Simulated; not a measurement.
# Binding across the interface in h-BN/1T-TaS2 heterobilayer (59 atoms): runs compared

Aim: the interaction energy between the two parts of h-BN/1T-TaS2 heterobilayer (59 atoms) and its distance dependence.

Computed with an electronic-structure code: Kohn-Sham DFT, PBE+D3(BJ), PAW (set soft_2), plane waves.

## 1. The cell as built

The cell holds 59 atoms: 16 B, 16 N, 9 Ta and 18 S. Cell: a = 10.048 Å, b = 10.048 Å, c = 18.370 Å, α = 90.0°, β = 90.0°, γ = 120.0°. It derives from BN and TaS2. 16 cells of h-BN (a = 2.504 Å, strained +0.32 %) and 9 cells of 1T-TaS2 (a = 3.36 Å, -0.32 %) on one hexagonal cell, twist 0.00 deg; facing planes 3.31 Å apart; 12 Å of vacuum; displaced by a Gaussian of 0.01 Å. Regions: layer 1, 32 atoms (16 B and 16 N); layer 2, 27 atoms (9 Ta and 18 S). Vacuum lies along c.

Limits known from the start: Spin–orbit coupling is left out, which matters for the levels of the heavy elements.

## 2. The reference run

The reference is a single point at the end of the relaxation.

The parts (lower: layer 1 and upper: layer 2) keep their atoms where they stand in it, and shifted cells move the upper part rigidly.

Its input, with most atom lines left out:

```yaml
crystal:
  lattice:
    - [10.048, 0.0, 0.0]
    - [-5.024, 8.70182, 0.0]
    - [0.0, 0.0, 18.37]
  atoms:
    - { symbol: B, position: [0.0833, 0.16698, 0.32535] }
    - { symbol: "N", position: [0.16658, 0.08364, 0.3232] }
    - { symbol: B, position: [0.08328, 0.41698, 0.32774] }
    - { symbol: "N", position: [0.16662, 0.33361, 0.3261] }
    - { symbol: B, position: [0.08325, 0.66706, 0.32703] }
    - { symbol: "N", position: [0.16657, 0.58371, 0.32774] }
    - { symbol: B, position: [0.08326, 0.91703, 0.32463] }
    [... atom lines 8 to 59 left out ...]
kpoints:
  mp_grid: { grid: [3, 3, 1] }
hamiltonian:
  xc: pbe
  dispersion: d3bj
scf:
  occupations: { method: gaussian, width: 0.05 }
output:
  forces: true
  populations: true
  dos:
    method: { smearing: { sigma: 0.08 } }
    de: 0.1
    projected:
      site_lists:
        B: [B]
        "N": ["N"]
        S: [S]
        Ta: [Ta]
        layer_1: [0, 1, 2, 3, 4, 5, 6, 7, 8, 9, 10, 11, 12, 13, 14, 15, 16, 17, 18, 19, 20, 21, 22, 23, 24, 25, 26, 27, 28, 29, 30, 31]
        layer_2: [32, 33, 34, 35, 36, 37, 38, 39, 40, 41, 42, 43, 44, 45, 46, 47, 48, 49, 50, 51, 52, 53, 54, 55, 56, 57, 58]
  eigenvalues: true
  write_density: true
  write_potential: true
  volumetric_format: npy
```

* free energy per atom: -1938.0688 eV/atom
* r.m.s. force component: 0.00523 eV/Å

Levels near the Fermi energy are neither full nor empty under the smearing, so no gap is quoted.

## 3. The runs

Each row is one run, on 8 threads of Arm Neoverse V1, shared host. The free energy is the program's total, comparable only between runs with the same functional, potentials and atoms, or as a whole against its parts.

| run | atoms | outcome | ionic steps, all passes | free energy (eV) | time | host memory (GiB) |
| --- | --- | --- | --- | --- | --- | --- |
| Single point at the start | 59 | converged | - | -114345.844 | 38 s | 7.4 |
| Relaxation | 59 | converged | 4 | -114346.057 | 1.9 min | 7.5 |
| Single point at the relaxed geometry | 59 | converged | - | -114346.057 | 72 s | 7.6 |
| The lower part alone | 32 | converged | - | -8681.292 | 26 s | 3.5 |
| The upper part alone | 27 | converged | - | -105663.033 | 28 s | 4.7 |
| Upper part moved by +0.3 Å | 59 | converged | - | -114345.913 | 38 s | 7.5 |
| Upper part moved by -0.3 Å | 59 | converged | - | -114345.811 | 41 s | 7.5 |
| Upper part moved by +0.8 Å | 59 | converged | - | -114345.495 | 39 s | 7.5 |
| Upper part moved by +1.6 Å | 59 | converged | - | -114344.989 | 41 s | 7.5 |
| Upper part moved by +3 Å | 59 | converged | - | -114344.629 | 40 s | 7.5 |

In some runs the program notes that the exchange-correlation potential is rough where the density is thin.

## 4. Interaction energy

Whole cell less its two parts, each frozen at the geometry of the whole and solved in the same cell with the same functional, so that energy zeros cancel. The upper part is 'layer 2' and the lower part 'layer 1'. The nearest atoms of the two parts stand 3.30 Å apart. The face is 87.44 Å².

```
functional  interaction energy (eV)  of it, the added dispersion term (eV)  per area (meV/Å²)  per area (J/m²)  per atom of the upper part (meV)
PBE+D3(BJ)                   -1.732                                 -2.047              -19.8            -0.32                             -64.2
```

## 5. Energy against separation

The upper part is moved rigidly along the normal from its place in the reference.

```
shift (Å)  energy change (eV)  per area (meV/Å²)  share of the binding lost (%)
     -0.3               0.246               2.81                              -
     +0.0               0.000               0.00                              -
     +0.3               0.144               1.65                              8
     +0.8               0.562               6.43                             32
     +1.6               1.068              12.21                             62
     +3.0               1.428              16.33                             82
```

## 6. Levels of whole and parts

| cell | gap (eV) | vacuum level at the upper face, over the highest filled level, or over E_F where no gap is given (eV) | moment (μB) |
| --- | --- | --- | --- |
| whole | - | - | no spin |
| lower part | 4.66 | 5.82 | no spin |
| upper part | - | 5.12 | no spin |

A dash marks a cell without a clear gap, or without a flat potential in the vacuum.

## 7. Findings

The parts bind with 19.8 meV/Å² (1.73 eV for the cell) at the level PBE+D3(BJ), the size of van der Waals binding between sheets. The added dispersion term contributes -2.047 eV, the functional itself 0.314 eV. The curvature over ±0.3 Å is 0.79×10²⁰ N/m³, and the energy rises faster on the near side. At +3.0 Å, 82 % of the binding is lost; the shift also narrows the vacuum to the periodic image.

**Limits.** The parts are frozen, so the energy of their deformation isn't counted. No correction is made for dipoles across the vacuum, and the parts also feel their periodic images through it. The slab bears a dipole and has periodic images along its normal, so a spurious field crosses the vacuum. The electron count is odd and the run has no spin polarisation.

The DFT runs together took 7.9 min of wall time.

[Logs are printed without paths, hosts, clocks, repeated set-up lines and the standing remarks that a program may print on its own settings, such as how far it seeks lower states.]

[Hosts, paths, dates, database ids (printed as entryN), source tags and the programs' standing remarks are cut or masked in the printed files.]
